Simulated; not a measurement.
## In3Ga5As8 (alloy, x = 0.625, one random ordering in a cell of 16 atoms, cell built by hand): band edges, effective masses and transport

Wanted: the gap, valleys, effective masses and constant-relaxation-time transport of In3Ga5As8 (alloy, x = 0.625, one random ordering in a cell of 16 atoms, cell built by hand).

Method: DFT r2SCAN, scalar-relativistic, plane waves, PAW; PAW set soft_1.

The structure was built from a prototype and need not be the compound's stable phase.

## (1) The structure

Symmetry: I-4m2, No. 119, tetragonal system. The conventional cell has a = 8.209 Å, b = 8.209 Å, c = 11.610 Å, α = 90.00°, β = 90.00°, γ = 90.00°. Nearest to Ga lie 4 As at 2.51 Å. In has 4 As at 2.51 Å nearest. Nearest to As lie 2 Ga at 2.51 Å and 2 In at 2.51 Å. As has 3 Ga at 2.51 Å and 1 In at 2.51 Å nearest. Farther neighbours are not listed.

## (2) A first look on a coarse mesh

A coarse mesh with broad smearing shows cheaply whether there is a gap and how far the cell is from rest. The later settings follow from it.

Contents of input.yaml:

```yaml
crystal:
  lattice:
    - [-4.104666, 4.104666, 5.804875]
    - [4.104666, -4.104666, 5.804875]
    - [4.104666, 4.104666, -5.804875]
  atoms:
    - { symbol: Ga, position: [0.75, 0.75, 0.5] }
    - { symbol: In, position: [0.75, 0.25, 0.5] }
    - { symbol: Ga, position: [0.25, 0.75, 0.0] }
    - { symbol: In, position: [0.25, 0.25, 0.0] }
    - { symbol: In, position: [0.75, 0.75, 0.0] }
    - { symbol: Ga, position: [0.75, 0.25, 0.0] }
    - { symbol: Ga, position: [0.25, 0.75, 0.5] }
    - { symbol: Ga, position: [0.25, 0.25, 0.5] }
    - { symbol: As, position: [0.625, 0.875, 0.25] }
    - { symbol: As, position: [0.625, 0.375, 0.25] }
    - { symbol: As, position: [0.125, 0.875, 0.75] }
    - { symbol: As, position: [0.125, 0.375, 0.75] }
    - { symbol: As, position: [0.625, 0.875, 0.75] }
    - { symbol: As, position: [0.625, 0.375, 0.75] }
    - { symbol: As, position: [0.125, 0.875, 0.25] }
    - { symbol: As, position: [0.125, 0.375, 0.25] }
kpoints:
  mp_grid: { grid: [4, 4, 4] }
hamiltonian:
  xc: r2scan
  pseudopotentials: { kind: paw, paw: { folder: soft_1 } }
scf:
  occupations: { method: gaussian, width: 0.1 }
output:
  forces: true
  stress: true
  eigenvalues: true
```

Run with:

```console
dft run input.yaml --threads 4 --pin off --max-ram 10240MiB --backend cpu --events-out ev --progress --plain --runs-dir out
```

Numbers of over 12 decimals in the logs are rounded to 6 here.

The log of the run:

```text
Engine: dft, x86_64-unknown-linux-gnu
Pseudopotentials: kind: paw
Pseudopotential: Ga, paw, valence charge 13, recommended cutoff 500 eV (meta_gga), soft_1/Ga.paw
Pseudopotential: In, paw, valence charge 13, recommended cutoff 500 eV (meta_gga), soft_1/In.paw
Pseudopotential: As, paw, valence charge 15, recommended cutoff 500 eV (meta_gga), soft_1/As.paw
Functional definition: r2SCAN
  parameter k0 = 0.174
  parameter k1 = 0.065
  parameter a1 = 4.9479
  exchange = r2scan_x(k0 = k0, k1 = k1, a1 = a1)
  correlation = r2scan_c
Crystal: 16 atoms, lattice volume = 391.209 Å³
Basis set: ecut = 500 eV, 9841 PW (Γ), exchange–correlation on 240×240×240 points (64 copies of the dense FFT grid, shifted against one another)
Bands: 135, of which v1, the nominal top of the filled ones, is band 112 counted from 1 (111 counted from 0)
Symmetry: 8 space group operations
Space group: I-4m2 (ITA 119), of the structure as read, at distance tolerance 7.3e-5 Å
k-points: 13 of 64 (time reversal used)
Non-local potential: Ga, projectors of the file, l = 0: 2, l = 1: 2, l = 2: 3, l = 3: 1
Non-local potential: In, projectors of the file, l = 0: 2, l = 1: 2, l = 2: 2, l = 3: 1
Non-local potential: As, projectors of the file, l = 0: 2, l = 1: 2, l = 2: 3, l = 3: 1
PAW form: soft (Blöchl's): semilocal exchange-correlation on the pseudo side does not see the compensation charge
PAW frozen core: Ga, regenerated for the run's functional (the file was generated under x = pbe(κ = 0.804, μ = 0.219515), c = pbe(β = 0.066725))
PAW frozen core: In, regenerated for the run's functional (the file was generated under x = pbe(κ = 0.804, μ = 0.219515), c = pbe(β = 0.066725))
PAW frozen core: As, regenerated for the run's functional (the file was generated under x = pbe(κ = 0.804, μ = 0.219515), c = pbe(β = 0.066725))
PAW one-centre angular grid: Ga, 590 points (default); XC on 160 Gauss nodes
PAW one-centre angular grid: In, 590 points (default); XC on 160 Gauss nodes
PAW one-centre angular grid: As, 590 points (default); XC on 160 Gauss nodes
Initial density: superposition of atomic densities (chi_scale 0.1, normalization cell, long waves kept (reshape's long-wave potential 0.01 eV rms))
Initial wavefunctions: pseudopotential atomic-orbital guess
Functional: x = r2scan, c = r2scan; τ floored in thin density (d = 2e-4 eV/Å³)
iter 1 solved again at ethr=1.86e-3 eV; its pass at ethr=3.10e-3 eV (dr2=4.16e0 eV) is discarded
SCF iter   1: F=—  HF=-74709.444256 eV  |F-HF|=—  |Δ(HF+E_count)|=         —  Δρ=4.27e-2  dr2=4.16e0  dr2_τ=7.80e-2  ethr=1.86e-3  ⟨swp⟩=1.3  Hψ=8736  notcnv=0
preconditioner: auto → Resta (q_TF=auto, 2.486 Å⁻¹)  ε∞=3.2  [insulator: Δε(μ)=0.417 eV  Ē_g=15.225 eV  σ=0.100 eV  W_gap=1.00  n_scr=112 (ndim 8)  ℏωp=22.5 eV  f_vac=0.003  D(μ)=0.01/eV (n_scr^D=0)  ε∞_Penn≈3.2]
SCF iter   2: F=—  HF=-74709.509572 eV  |F-HF|=—  |Δ(HF+E_count)|=   6.53e-2  Δρ=2.37e-2  dr2=1.44e0  dr2_τ=7.71e-3  ethr=1.86e-3  ⟨swp⟩=2.4  Hψ=2061  notcnv=0
SCF iter   3: F=—  HF=-74709.563161 eV  |F-HF|=—  |Δ(HF+E_count)|=   5.36e-2  Δρ=4.00e-3  dr2=6.94e-2  dr2_τ=1.08e-3  ethr=6.45e-4  ⟨swp⟩=3.5  Hψ=3351  notcnv=0
SCF iter   4: F=—  HF=-74709.503946 eV  |F-HF|=—  |Δ(HF+E_count)|=   5.92e-2  Δρ=2.10e-3  dr2=1.42e-2  dr2_τ=1.25e-4  ethr=3.10e-5  ⟨swp⟩=2.0  Hψ=3509  notcnv=0
SCF iter   5: F=—  HF=-74709.510025 eV  |F-HF|=—  |Δ(HF+E_count)|=   6.08e-3  Δρ=4.97e-4  dr2=9.03e-4  dr2_τ=2.81e-5  ethr=6.35e-6  ⟨swp⟩=2.0  Hψ=2951  notcnv=0
SCF iter   6: F=—  HF=-74709.508824 eV  |F-HF|=—  |Δ(HF+E_count)|=   1.20e-3  Δρ=1.73e-4  dr2=9.08e-5  dr2_τ=3.02e-6  ethr=4.03e-7  ⟨swp⟩=2.0  Hψ=3211  notcnv=0
SCF iter   7: F=—  HF=-74709.508728 eV  |F-HF|=—  |Δ(HF+E_count)|=   9.57e-5  Δρ=6.62e-5  dr2=1.34e-5  dr2_τ=2.00e-7  ethr=4.05e-8  ⟨swp⟩=2.0  Hψ=2691  notcnv=0
SCF iter   8: F=—  HF=-74709.508744 eV  |F-HF|=—  |Δ(HF+E_count)|=   1.53e-5  Δρ=1.74e-5  dr2=1.07e-6  dr2_τ=1.95e-8  ethr=5.98e-9  ⟨swp⟩=2.0  Hψ=3211  notcnv=0
SCF iter   9: F=—  HF=-74709.508744 eV  |F-HF|=—  |Δ(HF+E_count)|=   7.36e-8  Δρ=4.67e-6  dr2=1.22e-7  dr2_τ=3.15e-9  ethr=4.77e-10  ⟨swp⟩=2.0  Hψ=3211  notcnv=0
SCF iter  10: F=-74709.508744 eV  HF=-74709.508744 eV  |F-HF|=5.68e-10  |Δ(HF+E_count)|=   9.23e-8  Δρ=1.77e-6  dr2=1.30e-8  dr2_τ=2.65e-10  ethr=4.46e-11  ⟨swp⟩=6.2  Hψ=7270  notcnv=0
SCF 1 converged in 10 iterations: F = -74709.508744 eV  dr2 = 1.30e-8
  greatest PAW one-centre occupation: 0.999 electrons in one spin orbital (limit 2), on the As atom at site 15 (counted from 0), in its partial waves of l = 2
SCF converged after 10 iterations
Free energy (F): -74709.508744 eV
Harris-Foulkes:  -74709.508744 eV  (|F-HF|=5.68e-10)
Internal energy: -74709.508741 eV  (E = F + TS)
E sigma→0 (E₀):  -74709.508742 eV
Entropy (-TS):   -0.000003 eV (-0.000 meV/atom)
Fermi energy:    7.889332 eV
--- Per-component energies (eV) ---
  E_band       = -2698.974044
  E_kinetic    = 1997.623988
  E_local      = -28814.090554  (includes V_loc(G=0)·N_el)
  E_nonlocal   = -2618.797542
  E_hartree    = 15915.740563
  E_xc         = -1211.653145
  E_vxc        = -1199.701391  (∫ρ·V_xc dr)
  E_paw        = -38938.739041  (= ΣΔE_a)
  E_vpaw       = -3963.169089  (= ΣTr[D̂ρ^β])
  E_aug_tail   = 0.000056  (compensation charges beyond the density's cutoff)
  E_vtau       = 67.676312  (kinetic-family band-sum trace: ∫τ·v_τ [+ j·A + Jᵃ·Aᵃ] dr)
  E_ewald      = -21027.565234
  E_core_change = -12.027832  (= ΣΔE_core)
  E_smearing   = -0.000003  (= −TS)
  E_closure    = 0.000000  (closes the sum)
  Σ components = -74709.508744   (vs F -74709.508744, Δ=0.00e0)
--- Forces (eV/Å), atoms counted from 1 ---
  atom   1  Ga    -0.06338042    -0.06338042    -0.00000000
  atom   2  In     0.00000000     0.00000000     0.00000000
  atom   3  Ga    -0.06338042     0.06338042    -0.00000000
  atom   4  In     0.00000000     0.00000000     0.09492638
  atom   5  In     0.00000000     0.00000000    -0.09492638
  atom   6  Ga     0.06338042    -0.06338042    -0.00000000
  atom   7  Ga     0.00000000     0.00000000     0.00000000
  atom   8  Ga     0.06338042     0.06338042     0.00000000
  atom   9  As     0.00008263    -0.00000000    -1.59604747
  atom  10  As    -0.00000000     0.00008263     1.59604747
  atom  11  As    -1.13054291     0.00000000    -0.79908751
  atom  12  As    -0.00000000    -0.00008263     1.59604747
  atom  13  As    -0.00000000    -1.13054291     0.79908751
  atom  14  As    -0.00008263     0.00000000    -1.59604747
  atom  15  As    -0.00000000     1.13054291     0.79908751
  atom  16  As     1.13054291     0.00000000    -0.79908751
  max |Σ_I F_I| component: 4.44e-16 eV/Å
--- Stress (GPa, compression-positive) ---
        1.883070       0.000000       0.000000
        0.000000       1.883070       0.000000
        0.000000       0.000000       1.819444
  P = ⅓ Tr σ = 1.8619 GPa (18.619 kbar)
--- Band table (eV; the first three rows and the last of 13) ---
  k-point 0: bands = [... 108 lower, 6.5751, 7.6149, 7.6180, 7.6180, 8.1420, 8.6077, 8.6077, 8.9497, ... 19 higher]
  k-point 1: bands = [... 108 lower, 6.4649, 6.4902, 6.9946, 6.9961, 9.4001, 9.6876, 9.7031, 9.8242, ... 19 higher]
  k-point 2: bands = [... 108 lower, 6.3967, 6.4120, 6.4360, 6.4441, 9.8939, 9.9871, 10.4160, 10.4706, ... 19 higher]
  k-point 12: bands = [... 108 lower, 6.3567, 6.3643, 6.4858, 6.4858, 9.8459, 9.9991, 10.3563, 10.3563, ... 19 higher]
```

Wall time 1.8 min (4 threads of Intel Xeon at 2.50GHz (Skylake/Cascade Lake), shared host); peak memory 2.4 GiB; 4.5 min of CPU time.

Numbers from this step:

| Quantity | Value |
| --- | --- |
| free energy | -74709.5087 eV |
| pressure | 1.862 GPa |
| energy per atom | -4669.3443 eV |
| volume per atom | 24.45 Å³/atom |
| VBM k | 0, 0, 0 |
| CBM k | 0, 0, 0 |
| gap on the ground-state mesh | 0.5240 eV |
| direct gap on the ground-state mesh | 0.5240 eV |

Force by atom:

```csv
atom,x (eV/Å),y (eV/Å),z (eV/Å),size
Ga1,-0.06,-0.06,0.00,0.09
In2,0.00,0.00,0.00,0.00
Ga3,-0.06,0.06,0.00,0.09
In4,0.00,0.00,0.09,0.09
In5,0.00,0.00,-0.09,0.09
Ga6,0.06,-0.06,0.00,0.09
Ga7,0.00,0.00,0.00,0.00
Ga8,0.06,0.06,0.00,0.09
As9,0.00,0.00,-1.60,1.60
As10,0.00,0.00,1.60,1.60
As11,-1.13,0.00,-0.80,1.38
As12,0.00,0.00,1.60,1.60
As13,0.00,-1.13,0.80,1.38
As14,0.00,0.00,-1.60,1.60
As15,0.00,1.13,0.80,1.38
As16,1.13,0.00,-0.80,1.38
```

The cell starts compressed (1.9 GPa), and the mesh shows a gap of 0.52 eV.

## (3) Rough relaxation

The start is far from rest, so a rough relaxation on the coarse mesh comes first.

Changes to input.yaml since step 2:

```diff
@@ -33 +33,6 @@
   eigenvalues: true
+relax:
+  adjacent_minimum: "off"
+  f_tol: 0.05
+  max_steps: 80
+  cell: { stress_tol: 0.5 }
```

The log of the run:

```text
[...]
Crystal: 16 atoms, lattice volume = 391.209 Å³
Basis set: ecut = 500 eV, 9841 PW (Γ), exchange–correlation on 240×240×240 points (64 copies of the dense FFT grid, shifted against one another)
Bands: 135, of which v1, the nominal top of the filled ones, is band 112 counted from 1 (111 counted from 0)
Symmetry: 8 space group operations
[...]
k-points: 13 of 64 (time reversal used)
[...]
SCF iter  10: F=-74709.508744 eV  HF=-74709.508744 eV  |F-HF|=6.40e-10  |Δ(HF+E_count)|=   9.22e-8  Δρ=1.77e-6  dr2=1.30e-8  dr2_τ=2.65e-10  ethr=4.46e-11  ⟨swp⟩=6.2  Hψ=7270  notcnv=0
SCF 1 converged in 10 iterations: F = -74709.508744 eV  dr2 = 1.30e-8
[...]
relax step   1: F+E_penalty+E_count = -74709.50874365 eV  Δ(F+E_penalty+E_count) = +0.000e0 eV  max|allowed force component| = 1.596e0 eV/Å  Δτ_max = 0.0000 Å  P = +1.862 GPa  Ω = 391.209 Å³  (10 SCF iters, dr2 threshold 1.00e-7 eV, accepted)
Crystal: 16 atoms, lattice volume = 403.838 Å³
Basis set: ecut = 500 eV, 10177 PW (Γ), exchange–correlation on 240×240×240 points (64 copies of the dense FFT grid, shifted against one another)
[...]
SCF iter   8: F=-74709.938193 eV  HF=-74709.938193 eV  |F-HF|=1.14e-7  |Δ(HF+E_count)|=   4.97e-7  Δρ=9.16e-6  dr2=2.14e-7  dr2_τ=2.98e-9  ethr=7.14e-10  ⟨swp⟩=6.9  Hψ=7918  notcnv=0
SCF 2 converged in 8 iterations: F = -74709.938193 eV  dr2 = 2.14e-7
[...]
relax step   2: F+E_penalty+E_count = -74709.93819305 eV  Δ(F+E_penalty+E_count) = -4.294e-1 eV  max|allowed force component| = 7.666e-1 eV/Å  Δτ_max = 0.1812 Å  P = -1.131 GPa  Ω = 403.838 Å³  energy of the carried Pulay correction = -2.120e-3 eV  (8 SCF iters, dr2 threshold 1.60e-6 eV, accepted)
Crystal: 16 atoms, lattice volume = 399.073 Å³
Basis set: ecut = 500 eV, 10081 PW (Γ), exchange–correlation on 240×240×240 points (64 copies of the dense FFT grid, shifted against one another)
[...]
SCF iter   7: F=-74710.157604 eV  HF=-74710.157604 eV  |F-HF|=1.99e-7  |Δ(HF+E_count)|=   4.19e-7  Δρ=1.03e-5  dr2=4.62e-7  dr2_τ=5.24e-9  ethr=7.14e-10  ⟨swp⟩=7.1  Hψ=7696  notcnv=0
SCF 3 converged in 7 iterations: F = -74710.157604 eV  dr2 = 4.62e-7
[...]
relax step   3: F+E_penalty+E_count = -74710.15760431 eV  Δ(F+E_penalty+E_count) = -2.194e-1 eV  max|allowed force component| = 8.019e-2 eV/Å  Δτ_max = 0.0576 Å  P = -0.318 GPa  Ω = 399.073 Å³  energy of the carried Pulay correction = -1.328e-3 eV  (7 SCF iters, dr2 threshold 1.60e-6 eV, accepted)
[...]
relax step   4: F+E_penalty+E_count = -74710.16266365 eV  Δ(F+E_penalty+E_count) = -5.059e-3 eV  max|allowed force component| = 2.147e-2 eV/Å  Δτ_max = 0.0072 Å  P = -0.017 GPa  Ω = 397.344 Å³  energy of the carried Pulay correction = -1.038e-3 eV  (6 SCF iters, dr2 threshold 4.02e-7 eV, accepted)
Basis set: ecut = 500 eV, 10025 PW (Γ), exchange–correlation on 256×256×256 points (64 copies of the dense FFT grid, shifted against one another)
[...]
SCF iter   4: F=-74710.163793 eV  HF=-74710.163793 eV  |F-HF|=5.60e-9  |Δ(HF+E_count)|=   1.34e-6  Δρ=1.59e-6  dr2=3.76e-9  dr2_τ=9.18e-10  ethr=7.14e-12  ⟨swp⟩=7.0  Hψ=7853  notcnv=0
SCF 5 converged in 4 iterations: F = -74710.163793 eV  dr2 = 3.76e-9
relax step   5: F+E_penalty+E_count = -74710.16379264 eV  Δ(F+E_penalty+E_count) = -1.129e-3 eV  max|allowed force component| = 2.148e-2 eV/Å  Δτ_max = 0.0000 Å  P = -0.015 GPa  Ω = 397.344 Å³  stress off target by 3.88e-2 GPa  SCF on the basis re-selected at this cell (its energy is not comparable with the rows above)  (4 SCF iters)
basis re-selected at this cell: Δ(F+E_penalty+E_count) = -1.129e-3 eV, ΔP = +0.003 GPa vs the last step (what re-selecting the basis moved, of the pressure what is left beyond the Pulay correction that the steps carried, after the strain that the cell walked since its last selection, with what the two solves' SCF thresholds leave and, on support functions, any second-order correction that the steps lacked; it is no measure of the basis error at this ecutwfc). The dense FFT grid was sized anew with the basis: this SCF ran on 64×64×64 points, the steps before it on 60×60×60, so part of this shift can come from that change (see relax.cell in the input reference). [rest of the remark cut]
SCF converged after 4 iterations
Free energy (F): -74710.163793 eV
[...]
Internal energy: -74710.163683 eV  (E = F + TS)
E sigma→0 (E₀):  -74710.163738 eV
Entropy (-TS):   -0.000110 eV (-0.007 meV/atom)
Fermi energy:    7.622743 eV
[...]
--- Forces (eV/Å), atoms counted from 1 ---
  atom   1  Ga    -0.01441814    -0.01441814     0.00000000
  atom   2  In     0.00000000     0.00000000    -0.00000000
  atom   3  Ga    -0.01441814     0.01441814    -0.00000000
  atom   4  In     0.00000000     0.00000000    -0.01396885
  atom   5  In     0.00000000     0.00000000     0.01396885
  atom   6  Ga     0.01441814    -0.01441814     0.00000000
  atom   7  Ga     0.00000000    -0.00000000     0.00000000
  atom   8  Ga     0.01441814     0.01441814    -0.00000000
  atom   9  As     0.00785043     0.00000000    -0.02147810
  atom  10  As    -0.00000000     0.00785043     0.02147810
  atom  11  As    -0.00462689     0.00000000    -0.00079354
  atom  12  As    -0.00000000    -0.00785043     0.02147810
  atom  13  As    -0.00000000    -0.00462689     0.00079354
  atom  14  As    -0.00785043     0.00000000    -0.02147810
  atom  15  As    -0.00000000     0.00462689     0.00079354
  atom  16  As     0.00462689    -0.00000000    -0.00079354
  max |Σ_I F_I| component: 2.30e-16 eV/Å
--- Stress (GPa, compression-positive) ---
       -0.002619       0.000000       0.000000
        0.000000      -0.002619       0.000000
        0.000000       0.000000      -0.038844
  P = ⅓ Tr σ = -0.0147 GPa (-0.147 kbar)
--- Band table (eV; the first three rows and the last of 13) ---
  k-point 0: bands = [... 108 lower, 6.5887, 7.3397, 7.4375, 7.4375, 7.7906, 8.4547, 8.4547, 8.7569, ... 19 higher]
  k-point 1: bands = [... 108 lower, 6.3081, 6.4398, 6.8049, 6.8713, 9.1881, 9.3763, 9.5716, 9.5938, ... 19 higher]
  k-point 2: bands = [... 108 lower, 6.0686, 6.2394, 6.3740, 6.4125, 9.6801, 9.7118, 10.2751, 10.2932, ... 19 higher]
  k-point 12: bands = [... 108 lower, 6.0562, 6.0759, 6.5361, 6.5361, 9.6705, 9.7410, 9.9747, 9.9747, ... 19 higher]
--- Relaxed structure (4 steps of the walk, 4 accepted, 1 SCFs on fresh bases) ---
  F+E_penalty+E_count = -74710.16379264 eV   max|allowed force component| = 2.148e-2 eV/Å   (the final SCF, on the basis selected at the relaxed cell)
  cell:  # Å, volume = 397.3435 Å³
    - [-4.118682, 4.118682, 5.855846]
    - [4.118682, -4.118682, 5.855846]
    - [4.118682, 4.118682, -5.855846]
  atoms:
    - { symbol: Ga, position: [0.750199, 0.750199, 0.500397] }
    - { symbol: In, position: [0.75, 0.25, 0.5] }
    - { symbol: Ga, position: [0.249801, 0.750199, 0.0] }
    - { symbol: In, position: [0.250113, 0.250113, 0] }
    - { symbol: In, position: [0.749887, 0.749887, 0] }
    - { symbol: Ga, position: [0.750199, 0.249801, 0.0] }
    - { symbol: Ga, position: [0.25, 0.75, 0.5] }
    - { symbol: Ga, position: [0.249801, 0.249801, 0.499603] }
    - { symbol: As, position: [0.614818, 0.864902, 0.250083] }
    - { symbol: As, position: [0.635265, 0.385182, 0.250083] }
    - { symbol: As, position: [0.120449, 0.861340, 0.740891] }
    - { symbol: As, position: [0.135098, 0.385182, 0.749917] }
    - { symbol: As, position: [0.620443, 0.879551, 0.740891] }
    - { symbol: As, position: [0.614818, 0.364735, 0.749917] }
    - { symbol: As, position: [0.138660, 0.879551, 0.259109] }
    - { symbol: As, position: [0.120449, 0.379557, 0.259109] }
```

Run time: 8.3 min. Hardware: 4 threads; peak memory 2.6 GiB.

Relaxation path:

| step | energy less that of the first step (eV) | largest force component (eV/Å) | pressure (GPa) | volume (Å³) |
| --- | --- | --- | --- | --- |
| 1 | 0.0000 | 1.5960 | 1.86 | 391.21 |
| 2 | -0.4294 | 0.7666 | -1.13 | 403.84 |
| 3 | -0.6489 | 0.0802 | -0.32 | 399.07 |
| 4 | -0.6539 | 0.0215 | -0.02 | 397.34 |
| 5* | -0.6550 | 0.0215 | -0.01 | 397.34 |

Relaxation steps marked * repeat the geometry before them on a plane-wave basis chosen anew for their cell, so energy and pressure can jump there.

The run keeps the 8 symmetry operations that it works with, so distortions that break them were not tested.

```csv
"conventional cell, symmetrised",before,after,change
a (Å),8.209,8.237,+0.3 %
b (Å),8.209,8.237,+0.3 %
c (Å),11.610,11.712,+0.9 %
volume (Å³/atom),24.45,24.83,+1.6 %
```

The atoms that moved most (Å, as changes of fractional coordinates times the final cell):

```csv
atom,dx,dy,dz,length
As14,-0.001,0.000,-0.119,0.119
As12,0.000,-0.001,0.119,0.119
As10,0.000,0.001,0.119,0.119
As9,0.001,0.000,-0.119,0.119
As11,-0.075,0.000,-0.053,0.092
As15,0.000,0.075,0.053,0.092
As16,0.075,0.000,-0.053,0.092
As13,0.000,-0.075,0.053,0.092
```

Numbers from this step:

| Quantity | Value |
| --- | --- |
| free energy | -74710.1638 eV |
| energy at zero smearing | -74710.1637 eV |
| pressure | -0.01469 GPa |
| energy per atom | -4669.3852 eV |
| volume per atom | 24.83 Å³/atom |
| gap on the ground-state mesh | 0.3531 eV |
| direct gap on the ground-state mesh | 0.3531 eV |

The relaxation ends with a largest force component of 0.021 eV/Å and a pressure of -0.01 GPa.

(Part 1 of 3 ends here.)

[Launcher and loader lines and one remark on files are left out of these logs.]

[Logs are printed without paths, hosts, clocks, repeated set-up lines and the standing remarks that a program may print on its own settings, such as how far it seeks lower states.]

[Hosts, paths, dates, database ids (printed as entryN), source tags and the programs' standing remarks are cut or masked in the printed files.]
